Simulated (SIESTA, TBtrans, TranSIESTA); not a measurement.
# Green-function transport: 5 Rh atoms in a K chain (relaxed at zero bias, lead layers held), part 2 of 4

Which level of theory is enough for the transmission of 5 Rh atoms in a K chain (relaxed at zero bias, lead layers held)? The current runs along the third cell vector; the first and last atoms are layers of the leads.

SIESTA 5.4.2, TranSIESTA 5.4.2 and TBtrans 5.4.2; PBE, numerical atomic orbitals (DZP), PseudoDojo norm-conserving files converted to PSML; other levels are named step by step (the session's first sound run).

So far. Step 2 (Relaxing the channel): The path lists 8 of the run's 9 geometries; the energy of the last one is missing from the table. From the first geometry to the last the energy changes by -0.151 eV. Step 3 (One principal layer of the lead): SIESTA lists orbital radii in bohr. The longest on the lead's atoms, 10.01 bohr, is 5.30 Å, so two such orbitals overlap up to 10.60 Å; the nearest atoms of layers two apart are 12.30 Å apart.

### 4. Self-consistent junction, 0 V, case PBE, DZP

This step: PBE, numerical atomic orbitals (DZP), PseudoDojo norm-conserving files converted to PSML; open system by non-equilibrium Green functions (TranSIESTA 5.4.2).

System of this step: 5 Rh atoms in a K chain as built, then relaxed. The cell holds 13 atoms: 8 K and 5 Rh. Its edges and angles: a = 9.000 Å, b = 9.000 Å, c = 44.037 Å, α = 90.0°, β = 90.0°, γ = 90.0°. Regions: left electrode layer, 2 atoms (2 K); scattering region, 9 atoms (4 K and 5 Rh); right electrode layer, 2 atoms (2 K). Vacuum lies along a and b. The structure's axis is c.

Now the junction itself. A periodic cycle gives a start, then the density is found from Green functions with open boundaries, summed on a complex contour that starts below the deepest valence shell.

DEV.fdf reads:

```
SystemLabel DEV
NumberOfAtoms 13
NumberOfSpecies 2
%block ChemicalSpeciesLabel
  1 19 K
  2 45 Rh
%endblock ChemicalSpeciesLabel
LatticeConstant 1.0 Ang
%block LatticeVectors
  9.000000 0.000000 0.000000
  0.000000 9.000000 0.000000
  0.000000 0.000000 44.037200
%endblock LatticeVectors
AtomicCoordinatesFormat Ang
%block AtomicCoordinatesAndAtomicSpecies
  4.500000 4.500000 2.050000 1
  4.500000 4.500000 6.150000 1
  4.500000 4.500000 10.232006 1
  4.500000 4.500000 14.378270 1
  4.500000 4.500000 17.539031 2
  4.500000 4.500000 19.785824 2
  4.500000 4.500000 22.018595 2
  4.500000 4.500000 24.251396 2
  4.500000 4.500000 26.498188 2
  4.500000 4.500000 29.658932 1
  4.500000 4.500000 33.805193 1
  4.500000 4.500000 37.887200 1
  4.500000 4.500000 41.987200 1
%endblock AtomicCoordinatesAndAtomicSpecies
XC.Functional GGA
XC.Authors PBE
PAO.BasisSize DZP
PAO.EnergyShift 0.01 Ry
PAO.SplitNorm 0.15
Mesh.Cutoff 300 Ry
ElectronicTemperature 300 K
Spin non-polarized
MaxSCFIterations 200
SCF.MustConverge true
SCF.DM.Tolerance 0.002
SCF.H.Tolerance 0.03 eV
TS.SCF.DM.Tolerance 0.0001
TS.SCF.H.Tolerance 2.205e-04 Ry
SCF.Mixer.Method Pulay
SCF.Mixer.Weight 0.1
SCF.Mixer.History 10
WriteMullikenPop 1
%block kgrid.MonkhorstPack
  1 0 0 0.0
  0 1 0 0.0
  0 0 4 0.0
%endblock kgrid.MonkhorstPack
%block TS.Elecs
  Left
  Right
%endblock TS.Elecs
%block TS.Elec.Left
  HS ELEC.TSHS
  DM-init bulk
  chemical-potential Left
  semi-inf-direction -A3
  electrode-position 1
  bulk true
  Eta 0.0001 eV
  Out-of-core true
  tbt.Out-of-core false
%endblock TS.Elec.Left
%block TS.Elec.Right
  HS ELEC.TSHS
  DM-init bulk
  chemical-potential Right
  semi-inf-direction +A3
  electrode-position end -1
  bulk true
  Eta 0.0001 eV
  Out-of-core true
  tbt.Out-of-core false
%endblock TS.Elec.Right
%block TS.ChemPots
  Left
  Right
%endblock TS.ChemPots
%block TS.ChemPot.Left
  mu V/2
  contour.eq
    begin
      C-Left
      T-Left
    end
%endblock TS.ChemPot.Left
%block TS.Contour.C-Left
  part circle
  from -100.0 eV + V/2 to -10 kT + V/2
  points 40
  method g-legendre
%endblock TS.Contour.C-Left
%block TS.Contour.T-Left
  part tail
  from prev to inf
  points 10
  method g-fermi
%endblock TS.Contour.T-Left
%block TS.ChemPot.Right
  mu -V/2
  contour.eq
    begin
      C-Right
      T-Right
    end
%endblock TS.ChemPot.Right
%block TS.Contour.C-Right
  part circle
  from -100.0 eV - V/2 to -10 kT - V/2
  points 40
  method g-legendre
%endblock TS.Contour.C-Right
%block TS.Contour.T-Right
  part tail
  from prev to inf
  points 10
  method g-fermi
%endblock TS.Contour.T-Right
TS.Elecs.Neglect.Principal true
TS.Contours.Eq.Pole 2.5 eV
%block TS.Contours.nEq
  neq
%endblock TS.Contours.nEq
%block TS.Contour.nEq.neq
  part line
  from -|V|/2 - 5 kT to |V|/2 + 5 kT
  delta 0.02 eV
  method mid-rule
%endblock TS.Contour.nEq.neq
SaveElectrostaticPotential true
DM.UseSaveDM true
SolutionMethod transiesta
TS.Voltage 0 eV
TS.SCF.dQ.Converge false
TS.Contours.nEq.Eta 0.005 eV
```

Command:

```sh
> OMP_NUM_THREADS=1 mpirun -n 4 siesta DEV.fdf > dzp.scf0.out
```

Output:

```text
[set-up: chosen lines alone; mixer, timer, moment and ruler lines and repeats of a warning are left out throughout]
                           *  WELCOME TO SIESTA  *
reinit: Reading from file DEV.fdf
reinit: System Label: DEV
Semicore shell(s) with  8 electrons included in the valence for K
Semicore shell(s) with  8 electrons included in the valence for Rh
# WARNING: This information might be incomplete!
siesta: System type = bulk
initatomlists: Number of atoms, orbitals, and projectors:     13   167   234
redata: Spin configuration                          = none
redata: Mesh Cutoff                                 =   300.0000 Ry
redata: Max. number of SCF Iter                     =      200
Total number of electrons:   157.000000
siesta: k-grid: Number of k-points = 3
ts: Voltage                                         =    0.0000 Volts
ts: Electronic temperature                          =  300.000000 K
ts: Solution method                                 =    BTD
ts:           >> Electrodes <<
ts: >> Left
ts:   Semi-infinite direction for electrode         = negative wrt. E3
ts:   Chemical shift                                =    0.000000 eV
ts:   Electronic temperature                        =  300.000000 K
ts:   Bulk H, S in electrode region                 =    T
ts: >> Right
ts:   Semi-infinite direction for electrode         = positive wrt. E3
ts:   Chemical shift                                =    0.000000 eV
ts:   Electronic temperature                        =  300.000000 K
ts:   Bulk H, S in electrode region                 =    T
ts:            >> Residual contour <<
ts:    Number of poles                              =   16
ts:          >> Equilibrium contour <<
 Left principal cell is perfect!
 Right principal cell is perfect!
Attempting to read DM, EDM from TSDE file... Failed...
Attempting to read DM from file... Failed...
transiesta: Initialization run using siesta
InitMesh: MESH = 96 x 96 x 480 = 4423680
InitMesh: Mesh cutoff (required, used) =   300.000   314.456 Ry
[...]
iscf     Eharris(eV)        E_KS(eV)     FreeEng(eV)     dDmax    Ef(eV) dHmax(eV)
   scf:    1   -22329.292735   -22420.180100   -22420.238804  0.976719 -2.040407 40.007924
   scf:    2   -21559.691975   -22197.569767   -22197.615938  1.221027 -3.116867115.810608
   scf:    3   -22447.068462   -22432.962085   -22433.111939  1.148270 -2.073933 18.753536
   scf:    4   -22448.114287   -22451.390265   -22451.466015  0.469984 -2.296471 18.369189
   scf:    5   -22429.228362   -22453.983778   -22454.112499  0.354280 -2.052498 21.429942
   scf:    6   -22459.765713   -22462.265352   -22462.349132  0.187727 -2.265313  4.380380
   scf:    7   -22443.842413   -22456.889319   -22456.994993  0.347343 -2.240568 13.870635
   scf:    8   -22460.740296   -22462.365536   -22462.509280  0.345210 -2.249674  7.377450
   scf:    9   -22462.912141   -22463.061780   -22463.208370  0.085524 -2.296389  1.745271
   scf:   10   -22462.727002   -22463.037788   -22463.180087  0.057042 -2.320177  3.633115
   scf:   11   -22462.190204   -22462.997413   -22463.131627  0.148987 -2.311574  3.112468
   scf:   12   -22463.224803   -22463.167578   -22463.307532  0.035118 -2.314897  1.923617
   scf:   13   -22462.727656   -22462.995624   -22463.131346  0.059712 -2.324599  4.029669
   scf:   14   -22463.161112   -22463.243125   -22463.382264  0.054936 -2.343278  0.551552
   scf:   15   -22463.251174   -22463.247863   -22463.386462  0.003475 -2.346379  0.393020
   scf:   16   -22463.221255   -22463.243505   -22463.381504  0.014732 -2.347705  0.624632
   scf:   17   -22463.250249   -22463.247311   -22463.385568  0.002955 -2.347403  0.395751
   scf:   18   -22463.249596   -22463.248564   -22463.386931  0.001844 -2.347504  0.307526
   scf:   19   -22463.250736   -22463.250561   -22463.389248  0.007692 -2.347895  0.033156
   scf:   20   -22463.250467   -22463.250552   -22463.389284  0.000975 -2.348038  0.029386
SCF Convergence by DM+H criterion
max |DM_out - DM_in|         :     0.0009752635
max |H_out - H_in|      (eV) :     0.0293860003
SCF cycle converged after 20 iterations
[...]
*  WELCOME TO TRANSIESTA  *
[...]
transiesta: Initializing bulk DM in electrodes.
[...]
transiesta: Charge distribution, target =    157.00000
Total charge                  [Q]  :    157.03956
Device                        [D]  :    120.74764
Left                          [E1] :    17.72939
Left                 / device [C1] :     0.28128
Right                         [E2] :    17.72939
Right                / device [C2] :     0.28125
Other                         [O]  :      0.27061
Excess charge                [dQ]  :  3.95630E-02
ts-q:         D        E1        C1        E2        C2         dQ
ts-q:   121.584    17.729     0.280    17.729     0.281  0.874E+00
[...]
iscf     Eharris(eV)        E_KS(eV)     FreeEng(eV)     dDmax    Ef(eV) dHmax(eV)
ts-scf:    1   -24034.822877   -24040.232159   -24040.232159  0.118903 -2.348038 11.697769
ts-q:    99.761    17.729     0.157    17.729     0.263 -0.211E+02
[... further lines left out ...]
ts-q:   120.432    17.729     0.275    17.729     0.275 -0.289E+00
ts-scf:    6   -24040.527262   -24038.971905   -24038.971905  0.037247 -2.348038  4.165253
ts-q:   120.832    17.729     0.274    17.729     0.273  0.108E+00
ts-scf:    7   -24040.989089   -24040.423908   -24040.423908  0.057064 -2.348038  1.162563
ts-q:   120.680    17.729     0.273    17.729     0.273 -0.441E-01
ts-scf:    8   -24039.522717   -24040.000197   -24040.000197  0.018660 -2.348038  0.877871
ts-q:   120.773    17.729     0.273    17.729     0.273  0.485E-01
ts-scf:    9   -24040.451330   -24040.266209   -24040.266209  0.013384 -2.348038  0.309652
ts-q:   120.785    17.729     0.272    17.729     0.272  0.593E-01
ts-scf:   10   -24040.295951   -24040.284687   -24040.284687  0.002936 -2.348038  0.538095
ts-q:   120.733    17.729     0.272    17.729     0.272  0.679E-02
ts-scf:   11   -24040.005306   -24040.140250   -24040.140250  0.006948 -2.348038  0.179371
ts-q:   120.754    17.729     0.272    17.729     0.272  0.281E-01
ts-scf:   12   -24040.237699   -24040.194682   -24040.194682  0.002870 -2.348038  0.111171
ts-q:   120.743    17.729     0.272    17.729     0.272  0.171E-01
ts-scf:   13   -24040.139837   -24040.165271   -24040.165271  0.002012 -2.348038  0.074058
ts-q:   120.748    17.729     0.272    17.729     0.272  0.222E-01
ts-scf:   14   -24040.193058   -24040.180299   -24040.180299  0.000797 -2.348038  0.033849
ts-q:   120.747    17.729     0.272    17.729     0.272  0.209E-01
ts-scf:   15   -24040.174439   -24040.177118   -24040.177118  0.000597 -2.348038  0.004996
ts-q:   120.747    17.729     0.272    17.729     0.272  0.215E-01
ts-scf:   16   -24040.182029   -24040.179703   -24040.179703  0.000146 -2.348038  0.004367
ts-q:   120.747    17.729     0.272    17.729     0.272  0.213E-01
ts-scf:   17   -24040.179868   -24040.179748   -24040.179748  0.000092 -2.348038  0.000858
SCF Convergence by DM+H criterion
max |DM_out - DM_in|         :     0.0000915142
max |H_out - H_in|      (eV) :     0.0008578872
     Q(TS) - Q(dev)          :     0.0213285463
SCF cycle converged after 17 iterations
[...]
siesta: E_KS(eV) =           -22463.2604
[...]
Max    0.062623    constrained
[...]
Max    0.062623    constrained
[...]
transiesta: Charge distribution, target =    157.00000
Total charge                  [Q]  :    157.02133
Device                        [D]  :    120.74711
Left                          [E1] :    17.72939
Left                 / device [C1] :     0.27241
Right                         [E2] :    17.72939
Right                / device [C2] :     0.27241
Other                         [O]  :      0.27061
Excess charge                [dQ]  :  2.13285E-02
[...]
siesta: Final energy (eV):
siesta:  Band Struct. =   -3856.083513
siesta:       Kinetic =    7578.676495
siesta:       Hartree =   24208.386086
siesta:         Edftu =       0.000000
siesta:       Eso     =       0.000000
siesta:    Ext. field =       0.000000
siesta:         Exch. =   -3711.216198
siesta:         Corr. =    -239.635182
siesta:     Bulk bias =       0.000000
siesta:   Exch.-corr. =   -3950.851380
siesta:  Ion-electron =  -56452.895640
siesta:       Ion-ion =    6153.424023
siesta:       Ekinion =       0.000000
siesta: D3 dispersion =       0.000000
siesta:         Total =  -22463.260416
ts:         E-dN  =       0.000000
ts:     Band Stru =   -3131.089640
ts:       Kinetic =    6459.230652
ts:      Ion-elec =  -56910.369130
ts:         Total =  -24040.179748
siesta:         Fermi =      -2.348038
siesta: Atomic forces (eV/Ang):
siesta:      1    0.000000   -0.000000   -0.009286
siesta:      2    0.000000    0.000000    0.011653
siesta:      3    0.000000    0.000000   -0.007060
siesta:      4   -0.000000    0.000000    0.010182
siesta:      5   -0.000000   -0.000000    0.062423
siesta:      6    0.000000   -0.000000   -0.040333
siesta:      7    0.000000    0.000000    0.000589
siesta:      8    0.000000   -0.000000    0.040038
siesta:      9    0.000000   -0.000000   -0.062623
siesta:     10    0.000000    0.000000   -0.010178
siesta:     11    0.000000   -0.000000    0.007048
siesta:     12    0.000000   -0.000000   -0.011663
siesta:     13    0.000000   -0.000000    0.009276
siesta: ----------------------------------------
siesta:    Tot    0.000000   -0.000000    0.000065
[...]
WARNING: BASIS_ENTHALPY and BASIS_HARRIS_ENTHALPY files are deprecated. They will be removed in future releases.
[...]
Mulliken Atomic Populations:
Atom #   charge [q] valence [e]  Species
     1     0.000107    8.999893  K
     2    -0.001009    9.001009  K
     3    -0.026203    9.026203  K
     4     0.174306    8.825694  K
     5    -0.026920   17.026920  Rh
     6    -0.109280   17.109280  Rh
     7    -0.043379   17.043379  Rh
     8    -0.109274   17.109274  Rh
     9    -0.026876   17.026876  Rh
    10     0.174308    8.825692  K
    11    -0.026205    9.026205  K
    12    -0.001009    9.001009  K
    13     0.000107    8.999893  K
--------------------
 Total    -0.021329
dhscf: Vacuum level (max, mean) =    1.952327    1.038561 eV
[...]
Job completed
Job completed
```

Elapsed: 57 s, on 4 MPI ranks of Arm Neoverse V1, shared host; peak memory 1.4 GiB.

Numbers from this step:

| Quantity | Value |
| --- | --- |
| orbitals | 167 |
| excess charge of the open region | 0.0213 e |

The open region is not held to a fixed charge; it ends 0.021 electron over neutrality, which is small.

(Continued in part 3 of 4.)

[Logs are printed without paths, hosts, clocks, repeated set-up lines and the standing remarks that a program may print on its own settings, such as how far it seeks lower states.]

[Hosts, paths, dates, database ids (printed as entryN), source tags and the programs' standing remarks are cut or masked in the printed files.]

[The hand estimate by Mott's formula is printed only where it lies within 25 % of the full integral.]
